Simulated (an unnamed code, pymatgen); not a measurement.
**YIn2Mo: diffraction from a script**

Aim: the powder lines of YIn2Mo, from the structure by a short script. A made-up structure: cell and coordinates come from a PBE relaxation of a made-up starting structure.

Library: pymatgen 2026.9.24; kinematic powder neutron diffraction, constant wavelength, bound coherent scattering lengths of natural elements, Lorentz factor 1/(sin² θ cos θ), nuclear scattering alone.

## Run 1: neutrons of λ = 1.225 Å (absorption by In left out)

Contents of run.py:

```python
from pymatgen.analysis.diffraction.neutron import NDCalculator
from pymatgen.core import Lattice, Structure

s = Structure.from_spacegroup(
    "Cmcm", Lattice.orthorhombic(4.18049, 10.99038, 8.13013),
    ["In", "Mo", "Y"],
    [[0.5, 0.1359, 0.54542],
     [0.5, 0.2876, 0.25],
     [0.5, 0.43404, 0.75]], tol=1e-3)
print(s.composition.formula, "|", len(s), "sites | density %.3f g/cm^3" % s.density)
calc = NDCalculator(wavelength=1.225)
pat = calc.get_pattern(s, two_theta_range=(0, 45))
print("two_theta,d_spacing,intensity,reflections")
for tt, d, i, hkls in zip(pat.x, pat.d_hkls, pat.y, pat.hkls):
    if i < 0.1:
        continue
    print(f"{tt:.3f},{d:.4f},{i:.2f}," + " ".join("(" + " ".join(map(str, h["hkl"])) + ")x%d" % h["multiplicity"] for h in hkls))
```

```console
$ python run.py
```

```text
Y4 In8 Mo4 | 16 sites | density 7.370 g/cm^3
two_theta,d_spacing,intensity,reflections
12.799,5.4952,1.85,(0 2 0)x2
15.463,4.5528,0.11,(0 2 1)x4
17.332,4.0651,17.25,(0 0 2)x2
18.037,3.9074,6.06,(1 1 0)x4
20.032,3.5217,2.53,(1 1 1)x8
25.116,2.8170,100.00,(1 1 2)x8
25.689,2.7552,6.70,(1 3 0)x4
25.761,2.7476,2.87,(0 4 0)x2
27.151,2.6095,93.23,(1 3 1)x8
27.220,2.6030,47.02,(0 4 1)x4
29.192,2.4305,16.56,(0 2 3)x4
31.157,2.2807,22.15,(1 3 2)x8
31.218,2.2764,18.52,(0 4 2)x4
31.930,2.2269,23.66,(1 1 3)x8
34.079,2.0902,41.42,(2 0 0)x2
35.077,2.0325,24.50,(0 0 4)x2
36.542,1.9537,0.49,(2 2 0)x4
36.700,1.9455,5.05,(1 5 0)x4
36.965,1.9321,23.00,(1 3 3)x8
37.018,1.9294,18.44,(0 4 3)x4
37.483,1.9063,0.20,(0 2 4)x4
37.775,1.8921,1.27,(1 5 1)x8
38.476,1.8589,7.55,(2 0 2)x4
39.070,1.8317,0.97,(0 6 0)x2
39.715,1.8032,10.19,(1 1 4)x8
43.032,1.6700,10.44,(0 6 2)x4
43.207,1.6636,2.20,(2 4 0)x4
43.984,1.6356,0.19,(1 3 4)x8
44.149,1.6298,38.67,(2 4 1)x8
```

Run time: 1.3 s on 4 threads of Arm Neoverse V1 (shared host), peak memory 0.17 GiB.

29 lines are printed; the strongest is 112 at 25.12° (d = 2.817 Å).

**Reading.** The cell of run 1 is orthorhombic, Cmcm. All indices obey h+k=2n, so the lattice is C-centred (C). Further conditions: h0l: l=2n (conditions on zones mark glide planes, those on rows screw axes). Absences alone leave Cmc2_1, C2cm and Cmcm; intensities must choose among them.

[Logs are printed without paths, hosts, clocks, repeated set-up lines and the standing remarks that a program may print on its own settings, such as how far it seeks lower states.]

[A formula made up here can match a known compound.]
